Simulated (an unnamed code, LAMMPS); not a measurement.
# An extra electron or hole in a frame of liquid methanol from 298 K (96 atoms), part 3 of 4

Aim: add and remove one electron in a frame of liquid methanol from 298 K (96 atoms), with atoms held and relaxed, and read trapping energy and localisation.

unnamed code; Kohn-Sham DFT, PBE+D4, PAW (set soft_2), plane waves.

The cell: 16 C, 16 O and 64 H. The network of contacts between molecules at the start is that of the classical potential that made the cell. The Brillouin zone is sampled at Γ only, in a cell whose shortest periodic width is 10 Å. The liquid is relaxed first.

So far. Step 3 (Relaxation): The relaxation converged after 34 steps, 5.06 eV below its start, with a largest force component of 0.050 eV/Å. Step 5 (An extra electron, atoms held): An extra electron, atoms held: the energy stands 2.47 eV above that of the reference. An odd electron should give 1 μB; this run ended with the carrier shared between both spins.

**6. An extra electron, atoms relaxed**

The atoms now respond to the charge; the energy gained comes from screening by the atoms, from trapping if the charge localises, and from any strain left in the reference.

input.yaml

```yaml
crystal:
  lattice:
    - [10.24796, 0.0, 0.0]
    - [0.0, 10.24796, 0.0]
    - [0.0, 0.0, 10.24796]
  atoms:
    [... the 96 atom lines of step 4 ...]
total_charge: -1
kpoints:
  mp_grid: { grid: [1, 1, 1] }
hamiltonian:
  xc: pbe
  dispersion: d4
scf:
  occupations: { method: fermi_dirac, width: 0.01 }
  lower_state_search: "off"
output:
  forces: true
magnetization:
  spin_polarized: true
  initial_magnetization: 1
relax:
  f_tol: 0.05
  max_steps: 90
```

Started as:

```sh
$ dft run input.yaml --threads 4 --pin off --max-ram 8192MiB --backend cpu --events-out ev --progress --plain --runs-dir out
```

Numbers of over 12 decimals in the logs are rounded to 6 here.

What it wrote:

```text
[...]
Crystal: 96 atoms, lattice volume = 1076.248 Å³
Basis set: ecut = 420 eV, 21079 PW (Γ), exchange–correlation on 144×144×144 points (8 copies of the dense FFT grid, shifted against one another)
Bands: 209, of which v1, the nominal top of the filled ones, is band 113 counted from 1 (112 counted from 0)
Symmetry: 1 space group operations
[...]
k-points: 1
[...]
Starting moments: Σ|m| = 1 μB on 96 of 96 sites
[...]
SCF iter   1: F=—  HF=-14159.297523 eV  |F-HF|=—  |Δ(HF+E_count)|=         —  Δρ=5.34e-2 (↑5.30e-2 ↓5.34e-2)  dr2=1.23e2  dr2_m=9.50e-3  M=1.000 μB ∫|m|=1.013 μB  β_m=1.00  ethr=3.10e-3  ⟨swp⟩=6.0  Hψ=1947  notcnv=0  defer=40
[...]
SCF iter  14: F=-14116.466103 eV  HF=-14116.466103 eV  |F-HF|=6.33e-8  |Δ(HF+E_count)|=   3.47e-7  Δρ=3.13e-6 (↑3.13e-6 ↓3.08e-6)  dr2=1.49e-8  dr2_m=9.36e-8  M=-0.000 μB ∫|m|=0.001 μB  ethr=1.50e-10  ⟨swp⟩=1.0  Hψ=892  notcnv=0
[...]
SCF 1 converged in 14 iterations: F = -14116.466103 eV  dr2 = 1.49e-8
[...]
relax step   1: F+E_penalty+E_count = -14116.46610292 eV  Δ(F+E_penalty+E_count) = +0.000e0 eV  max|allowed force component| = 8.488e-2 eV/Å  Δτ_max = 0.0000 Å  (14 SCF iters, dr2 threshold 6.25e-5 eV, accepted)
[... from here on, the SCF cycles and remarks between the steps are left out ...]
relax step   2: F+E_penalty+E_count = -14116.47601570 eV  Δ(F+E_penalty+E_count) = -9.913e-3 eV  max|allowed force component| = 4.637e-2 eV/Å  Δτ_max = 0.0638 Å  (9 SCF iters, accepted)
relax step   3: F+E_penalty+E_count = -14116.48245253 eV  Δ(F+E_penalty+E_count) = -6.437e-3 eV  max|allowed force component| = 4.895e-2 eV/Å  Δτ_max = 0.0668 Å  (11 SCF iters, accepted)
relax step   4: F+E_penalty+E_count = -14116.48708684 eV  Δ(F+E_penalty+E_count) = -4.634e-3 eV  max|allowed force component| = 7.535e-2 eV/Å  Δτ_max = 0.0747 Å  (9 SCF iters, accepted)
relax step   5: F+E_penalty+E_count = -14116.49126703 eV  Δ(F+E_penalty+E_count) = -4.180e-3 eV  max|allowed force component| = 1.223e-1 eV/Å  Δτ_max = 0.1117 Å  (7 SCF iters, dr2 threshold 5.68e-6 eV, accepted)
relax step   6: F+E_penalty+E_count = -14116.49513672 eV  Δ(F+E_penalty+E_count) = -3.870e-3 eV  max|allowed force component| = 1.388e-1 eV/Å  Δτ_max = 0.0771 Å  (6 SCF iters, dr2 threshold 1.50e-5 eV, accepted)
relax step   7: F+E_penalty+E_count = -14116.50148644 eV  Δ(F+E_penalty+E_count) = -6.350e-3 eV  max|allowed force component| = 2.187e-1 eV/Å  Δτ_max = 0.1951 Å  (6 SCF iters, dr2 threshold 1.93e-5 eV, accepted)
relax step   8: F+E_penalty+E_count = -14116.50567582 eV  Δ(F+E_penalty+E_count) = -4.189e-3 eV  max|allowed force component| = 1.963e-1 eV/Å  Δτ_max = 0.0760 Å  (5 SCF iters, dr2 threshold 4.78e-5 eV, accepted)
relax step   9: F+E_penalty+E_count = -14116.51261657 eV  Δ(F+E_penalty+E_count) = -6.941e-3 eV  max|allowed force component| = 2.236e-1 eV/Å  Δτ_max = 0.1919 Å  (7 SCF iters, dr2 threshold 3.11e-5 eV, accepted)
relax step  10: F+E_penalty+E_count = -14116.51851991 eV  Δ(F+E_penalty+E_count) = -5.903e-3 eV  max|allowed force component| = 2.027e-1 eV/Å  Δτ_max = 0.0725 Å  (6 SCF iters, dr2 threshold 4.03e-5 eV, accepted)
relax step  11: F+E_penalty+E_count = -14116.52926983 eV  Δ(F+E_penalty+E_count) = -1.075e-2 eV  max|allowed force component| = 1.925e-1 eV/Å  Δτ_max = 0.1718 Å  (6 SCF iters, dr2 threshold 3.38e-5 eV, accepted)
relax step  12: F+E_penalty+E_count = -14116.53547825 eV  Δ(F+E_penalty+E_count) = -6.208e-3 eV  max|allowed force component| = 1.565e-1 eV/Å  Δτ_max = 0.1154 Å  (6 SCF iters, dr2 threshold 3.05e-5 eV, accepted)
relax step  13: F+E_penalty+E_count = -14116.54047936 eV  Δ(F+E_penalty+E_count) = -5.001e-3 eV  max|allowed force component| = 1.076e-1 eV/Å  Δτ_max = 0.0846 Å  (6 SCF iters, dr2 threshold 1.62e-5 eV, accepted)
relax step  14: F+E_penalty+E_count = -14116.54599488 eV  Δ(F+E_penalty+E_count) = -5.516e-3 eV  max|allowed force component| = 1.146e-1 eV/Å  Δτ_max = 0.1704 Å  (7 SCF iters, dr2 threshold 5.48e-6 eV, accepted)
relax step  15: F+E_penalty+E_count = -14116.54899842 eV  Δ(F+E_penalty+E_count) = -3.004e-3 eV  max|allowed force component| = 9.677e-2 eV/Å  Δτ_max = 0.0986 Å  (7 SCF iters, dr2 threshold 6.21e-6 eV, accepted)
relax step  16: F+E_penalty+E_count = -14116.55263092 eV  Δ(F+E_penalty+E_count) = -3.633e-3 eV  max|allowed force component| = 1.294e-1 eV/Å  Δτ_max = 0.1474 Å  (7 SCF iters, dr2 threshold 6.67e-6 eV, accepted)
relax step  17: F+E_penalty+E_count = -14116.55530361 eV  Δ(F+E_penalty+E_count) = -2.673e-3 eV  max|allowed force component| = 1.270e-1 eV/Å  Δτ_max = 0.0803 Å  (6 SCF iters, dr2 threshold 1.19e-5 eV, accepted)
relax step  18: F+E_penalty+E_count = -14116.55887671 eV  Δ(F+E_penalty+E_count) = -3.573e-3 eV  max|allowed force component| = 1.275e-1 eV/Å  Δτ_max = 0.1461 Å  (7 SCF iters, dr2 threshold 1.55e-5 eV, accepted)
relax step  19: F+E_penalty+E_count = -14116.56061962 eV  Δ(F+E_penalty+E_count) = -1.743e-3 eV  max|allowed force component| = 1.171e-1 eV/Å  Δτ_max = 0.0757 Å  (6 SCF iters, dr2 threshold 1.56e-5 eV, accepted)
relax step  20: F+E_penalty+E_count = -14116.56284040 eV  Δ(F+E_penalty+E_count) = -2.221e-3 eV  max|allowed force component| = 1.066e-1 eV/Å  Δτ_max = 0.0755 Å  (6 SCF iters, dr2 threshold 1.16e-5 eV, accepted)
relax step  21: F+E_penalty+E_count = -14116.56523651 eV  Δ(F+E_penalty+E_count) = -2.396e-3 eV  max|allowed force component| = 1.149e-1 eV/Å  Δτ_max = 0.0704 Å  (6 SCF iters, dr2 threshold 9.43e-6 eV, accepted)
relax step  22: F+E_penalty+E_count = -14116.56740826 eV  Δ(F+E_penalty+E_count) = -2.172e-3 eV  max|allowed force component| = 1.687e-1 eV/Å  Δτ_max = 0.0909 Å  (7 SCF iters, dr2 threshold 1.10e-5 eV, accepted)
relax step  23: F+E_penalty+E_count = -14116.56875062 eV  Δ(F+E_penalty+E_count) = -1.342e-3 eV  max|allowed force component| = 1.473e-1 eV/Å  Δτ_max = 0.0330 Å  (5 SCF iters, dr2 threshold 2.84e-5 eV, accepted)
relax step  24: F+E_penalty+E_count = -14116.57086127 eV  Δ(F+E_penalty+E_count) = -2.111e-3 eV  max|allowed force component| = 6.763e-2 eV/Å  Δτ_max = 0.0511 Å  (6 SCF iters, dr2 threshold 1.65e-5 eV, accepted)
relax step  25: F+E_penalty+E_count = -14116.57232605 eV  Δ(F+E_penalty+E_count) = -1.465e-3 eV  max|allowed force component| = 1.165e-1 eV/Å  Δτ_max = 0.1347 Å  (11 SCF iters, accepted)
relax step  26: F+E_penalty+E_count = -14116.57326631 eV  Δ(F+E_penalty+E_count) = -9.403e-4 eV  max|allowed force component| = 7.379e-2 eV/Å  Δτ_max = 0.0250 Å  (6 SCF iters, dr2 threshold 2.86e-6 eV, accepted)
relax step  27: F+E_penalty+E_count = -14116.57417386 eV  Δ(F+E_penalty+E_count) = -9.076e-4 eV  max|allowed force component| = 2.481e-2 eV/Å  Δτ_max = 0.0186 Å  (8 SCF iters, accepted)
relax step  28: F+E_penalty+E_count = -14116.57518494 eV  Δ(F+E_penalty+E_count) = -1.011e-3 eV  max|allowed force component| = 3.009e-2 eV/Å  Δτ_max = 0.0710 Å  (9 SCF iters, accepted)
SCF converged after 9 iterations
Magnetization: -0.0007 μB (112.4997 up, 112.5003 down)
Absolute magnetization: 0.0007 μB (∫|ρ↑−ρ↓|, with the PAW one-centre terms)
[...]
Per-site moments (μB) at R_I (Å): [(-2.5996041269683094e-6, 0.452458), (-8.562117065064654e-7, 0.411494), (-2.4899471342724274e-7, 0.454432), (-5.063450714037566e-7, 0.455546), (1.3091036710498868e-7, [...]
Free energy (F): -14116.575185 eV
[...]
Internal energy: -14116.561322 eV  (E = F + TS)
E sigma→0 (E₀):  -14116.568253 eV
Entropy (-TS):   -0.013863 eV (-0.144 meV/atom)
Fermi energy:    2.395619 eV
[...]
--- Forces (eV/Å), atoms counted from 1 ---
  atom   1  C     -0.00848509     0.00402653     0.00298706
  atom   2  O      0.01501196    -0.00513529    -0.00392820
  atom   3  H     -0.00247706     0.00620955    -0.00231920
  atom   4  H     -0.00903050    -0.01071269     0.00130232
  atom   5  H      0.00583049     0.00460296     0.00497216
  atom   6  H     -0.00276582    -0.00043687    -0.00451410
  atom   7  C      0.00213217     0.00290856     0.00739714
  atom   8  O      0.00169284     0.00080403    -0.00689625
  atom   9  H     -0.00270189     0.00431168    -0.00244105
  atom  10  H     -0.00286900    -0.00490861    -0.00235900
  atom  11  H      0.00153944     0.00097363    -0.00053552
  atom  12  H      0.00035182    -0.00270994     0.00350223
  atom  13  C     -0.00025576     0.00411964    -0.00006108
  atom  14  O     -0.00425448    -0.00343739     0.00142373
[...]
atom  95  H      0.00272524    -0.00201889     0.00518253
  atom  96  H      0.00161497     0.00108502     0.00237385
  max |Σ_I F_I| component: 6.67e-5 eV/Å
--- Relaxed structure (28 steps of the walk, 28 accepted, 0 SCFs on fresh bases) ---
  F+E_penalty+E_count = -14116.57518494 eV   max|allowed force component| = 3.009e-2 eV/Å
  atoms:
    - { symbol: C, position: [0.687528, 0.474616, 0.820946] }
    - { symbol: O, position: [0.586125, 0.522462, 0.904513] }
    - { symbol: H, position: [0.737341, 0.390363, 0.865400] }
    - { symbol: H, position: [0.760878, 0.550505, 0.799185] }
[...]
- { symbol: H, position: [0.342299, 0.031852, 0.850562] }
```

Elapsed: 4.6 min, on 4 threads of Arm Neoverse V1, shared host; peak memory 1.5 GiB; 18 min of CPU time.

The relaxation converged after 28 steps, 0.109 eV below its start, with a largest force component of 0.030 eV/Å.

An extra electron, atoms relaxed: the energy stands 2.36 eV above that of the reference. An odd electron should give 1 μB; this run ended with the carrier shared between both spins.

**7. An extra electron, levels at the relaxed geometry**

A single point at the new geometry gives levels and spin density.

input.yaml

```yaml
crystal:
  lattice:
    - [10.24796, 0.0, 0.0]
    - [0.0, 10.24796, 0.0]
    - [0.0, 0.0, 10.24796]
  atoms:
    - { symbol: C, position: [0.68753, 0.47462, 0.82095] }
    - { symbol: O, position: [0.58612, 0.52246, 0.90451] }
    - { symbol: H, position: [0.73734, 0.39036, 0.8654] }
    - { symbol: H, position: [0.76088, 0.55051, 0.79918] }
    - { symbol: H, position: [0.64258, 0.44231, 0.72934] }
    - { symbol: H, position: [0.62485, 0.54125, 0.99182] }
    [... 84 atom lines left out ...]
    - { symbol: C, position: [0.2449, 0.19906, 0.83272] }
    - { symbol: O, position: [0.26631, 0.06548, 0.79864] }
    - { symbol: H, position: [0.33825, 0.25118, 0.84439] }
    - { symbol: H, position: [0.18824, 0.2094, 0.92355] }
    - { symbol: H, position: [0.19039, 0.24566, 0.75316] }
    - { symbol: H, position: [0.3423, 0.03185, 0.85056] }
total_charge: -1
kpoints:
  mp_grid: { grid: [1, 1, 1] }
hamiltonian:
  xc: pbe
  dispersion: d4
scf:
  occupations: { method: fermi_dirac, width: 0.01 }
  lower_state_search: "off"
output:
  forces: true
  stress: true
  populations: true
  dos:
    method: { smearing: { sigma: 0.08 } }
    de: 0.1
    projected: { site_lists: { C: [C], H: [H], O: [O] } }
  eigenvalues: true
  write_density: true
  write_potential: true
  volumetric_format: npy
magnetization:
  spin_polarized: true
  initial_magnetization: 1
```

What it wrote:

```text
[...]
Crystal: 96 atoms, lattice volume = 1076.248 Å³
Basis set: ecut = 420 eV, 21079 PW (Γ), exchange–correlation on 144×144×144 points (8 copies of the dense FFT grid, shifted against one another)
Bands: 209, of which v1, the nominal top of the filled ones, is band 113 counted from 1 (112 counted from 0)
Symmetry: 1 space group operations
[...]
k-points: 1
[...]
Starting moments: Σ|m| = 1 μB on 96 of 96 sites
[...]
SCF iter   1: F=—  HF=-14159.107716 eV  |F-HF|=—  |Δ(HF+E_count)|=         —  Δρ=5.34e-2 (↑5.29e-2 ↓5.34e-2)  dr2=1.22e2  dr2_m=8.24e-3  M=1.000 μB ∫|m|=1.012 μB  β_m=1.00  ethr=3.10e-3  ⟨swp⟩=6.0  Hψ=1946  notcnv=0  defer=34
[...]
SCF iter  22: F=-14116.575182 eV  HF=-14116.575182 eV  |F-HF|=1.24e-9  |Δ(HF+E_count)|=   1.73e-7  Δρ=2.85e-7 (↑2.78e-7 ↓2.85e-7)  dr2=2.45e-9  dr2_m=1.10e-10  M=0.001 μB ∫|m|=0.001 μB  ethr=3.34e-12  ⟨swp⟩=7.5  Hψ=2385  notcnv=0
[...]
SCF 1 converged in 22 iterations: F = -14116.575182 eV  dr2 = 2.45e-9
[...]
SCF converged after 22 iterations
Magnetization: 0.0013 μB (112.5007 up, 112.4993 down)
Absolute magnetization: 0.0014 μB (∫|ρ↑−ρ↓|, with the PAW one-centre terms)
[...]
Per-site moments (μB) at R_I (Å): [(5.252171409102375e-6, 0.452474), (1.6964413821340878e-6, 0.411506), (5.739231594661075e-7, 0.454440), (4.4394710469187687e-7, 0.455556), (1.3227789447078687e-7, 0.452474), [...]
Free energy (F): -14116.575182 eV
[...]
Internal energy: -14116.561319 eV  (E = F + TS)
E sigma→0 (E₀):  -14116.568251 eV
Entropy (-TS):   -0.013863 eV (-0.144 meV/atom)
Fermi energy:    2.395611 eV
[...]
--- Forces (eV/Å), atoms counted from 1 ---
  atom   1  C     -0.00913216     0.00312275     0.00058864
  atom   2  O      0.01644200    -0.00466379    -0.00235597
  atom   3  H     -0.00249882     0.00694366    -0.00234406
  atom   4  H     -0.00950657    -0.01118456     0.00209363
  atom   5  H      0.00641890     0.00480218     0.00586124
  atom   6  H     -0.00372291    -0.00055669    -0.00514269
  atom   7  C      0.00081679     0.00232309     0.00895094
  atom   8  O      0.00199574     0.00005642    -0.00766866
  atom   9  H     -0.00263328     0.00400753    -0.00263332
  atom  10  H     -0.00220232    -0.00383124    -0.00206318
  atom  11  H      0.00221444     0.00086105    -0.00111361
  atom  12  H     -0.00006964    -0.00195978     0.00319115
  atom  13  C     -0.00372646     0.00322845    -0.00046449
  atom  14  O     -0.00188101    -0.00386935     0.00080770
[...]
atom  95  H      0.00274781    -0.00182939     0.00489505
  atom  96  H      0.00131400     0.00143127     0.00239517
  max |Σ_I F_I| component: 3.28e-5 eV/Å
--- Stress (GPa, compression-positive) ---
       -0.391708       0.018341       0.010545
        0.018341      -0.395624      -0.030275
        0.010545      -0.030275      -0.207755
  P = ⅓ Tr σ = -0.3317 GPa (-3.317 kbar)
--- Band table (eV) ---
[...]
--- Löwdin populations: 96 sites ---
  site symbol       q [e]    m [muB]
     0      C      4.2435     0.0000
     1      O      6.5185     0.0000
     2      H      0.8284     0.0000
[...]
95      H      0.6294     0.0000
  spilling = 0.015085 (of n_electrons = 225.000000)
```

Wall time 39 s (4 threads); peak memory 1.5 GiB.

An extra electron, levels at the relaxed geometry: the energy stands 2.36 eV above that of the reference. An odd electron should give 1 μB; this run ended with the carrier shared between both spins.

The levels nearest the highest filled one (over half full), pooled over k-points and spins:

```tsv
level less the highest filled one (eV)	occupation
-4.93	1
-4.50	1
-4.50	1
0	0.501
1.0e-4	0.499
0.827	0
0.827	0
0.909	0
```

**8. Neutral at the geometry of the electron**

The neutral cell at the new geometry gives the energy of that geometry without the charge.

input.yaml

```yaml
crystal:
  lattice:
    - [10.24796, 0.0, 0.0]
    - [0.0, 10.24796, 0.0]
    - [0.0, 0.0, 10.24796]
  atoms:
    [... the 96 atom lines of step 7 ...]
kpoints:
  mp_grid: { grid: [1, 1, 1] }
hamiltonian:
  xc: pbe
  dispersion: d4
scf:
  occupations: { method: gaussian, width: 0.05 }
output:
  forces: true
  stress: true
  populations: true
  dos:
    method: { smearing: { sigma: 0.08 } }
    de: 0.1
    projected: { site_lists: { C: [C], H: [H], O: [O] } }
  eigenvalues: true
```

What it wrote:

```text
[...]
Crystal: 96 atoms, lattice volume = 1076.248 Å³
Basis set: ecut = 420 eV, 21079 PW (Γ), exchange–correlation on 144×144×144 points (8 copies of the dense FFT grid, shifted against one another)
Bands: 208, of which v1, the nominal top of the filled ones, is band 112 counted from 1 (111 counted from 0)
Symmetry: 1 space group operations
[...]
k-points: 1
[...]
SCF iter   1: F=—  HF=-14118.961328 eV  |F-HF|=—  |Δ(HF+E_count)|=         —  Δρ=3.72e-3  dr2=1.62e-1  ethr=1.77e-3  ⟨swp⟩=6.0  Hψ=969  notcnv=0  defer=33
[...]
SCF iter   8: F=—  HF=-14118.929959 eV  |F-HF|=—  |Δ(HF+E_count)|=   2.69e-7  Δρ=2.79e-6  dr2=1.07e-7  ethr=6.71e-10  ⟨swp⟩=2.0  Hψ=231  notcnv=0  defer=89
SCF iter   9: F=-14118.929959 eV  HF=-14118.929959 eV  |F-HF|=1.17e-8  |Δ(HF+E_count)|=   1.77e-8  Δρ=1.31e-6  dr2=1.87e-8  ethr=4.46e-11  ⟨swp⟩=14.0  Hψ=1356  notcnv=0
SCF 1 converged in 9 iterations: F = -14118.929959 eV  dr2 = 1.87e-8
[...]
SCF converged after 9 iterations
Free energy (F): -14118.929959 eV
[...]
Internal energy: -14118.929959 eV  (E = F + TS)
E sigma→0 (E₀):  -14118.929959 eV
Fermi energy:    0.265169 eV
[...]
Σ components = -14118.929959   (vs F -14118.929959, Δ=0.00e0)
--- Forces (eV/Å), atoms counted from 1 ---
  atom   1  C     -0.01224439     0.01386475     0.03081504
  atom   2  O      0.07786475    -0.03947146     0.04648496
  atom   3  H     -0.01142280     0.02961912    -0.03310310
  atom   4  H     -0.03388215    -0.05563544    -0.01460156
[...]
atom  96  H     -0.00276323    -0.00972902    -0.01447052
  max |Σ_I F_I| component: 1.30e-4 eV/Å
--- Stress (GPa, compression-positive) ---
       -0.454505       0.006612       0.015835
        0.006611      -0.393078      -0.010196
        0.015836      -0.010196      -0.250581
  P = ⅓ Tr σ = -0.3661 GPa (-3.661 kbar)
--- Band table (eV) ---
[...]
--- Löwdin populations: 96 sites ---
  site symbol       q [e]
     0      C      4.2224
     1      O      6.5129
     2      H      0.8148
[...]
95      H      0.6264
  spilling = 0.014183 (of n_electrons = 224.000000)
```

It took 9.9 s on 4 threads; peak memory 0.97 GiB.

Neutral at the geometry of the electron: the energy stands 0.00168 eV above that of the reference.

(Continued in part 4 of 4.)

[Logs are printed without paths, hosts, clocks, repeated set-up lines and the standing remarks that a program may print on its own settings, such as how far it seeks lower states.]

[Hosts, paths, dates, database ids (printed as entryN), source tags and the programs' standing remarks are cut or masked in the printed files.]
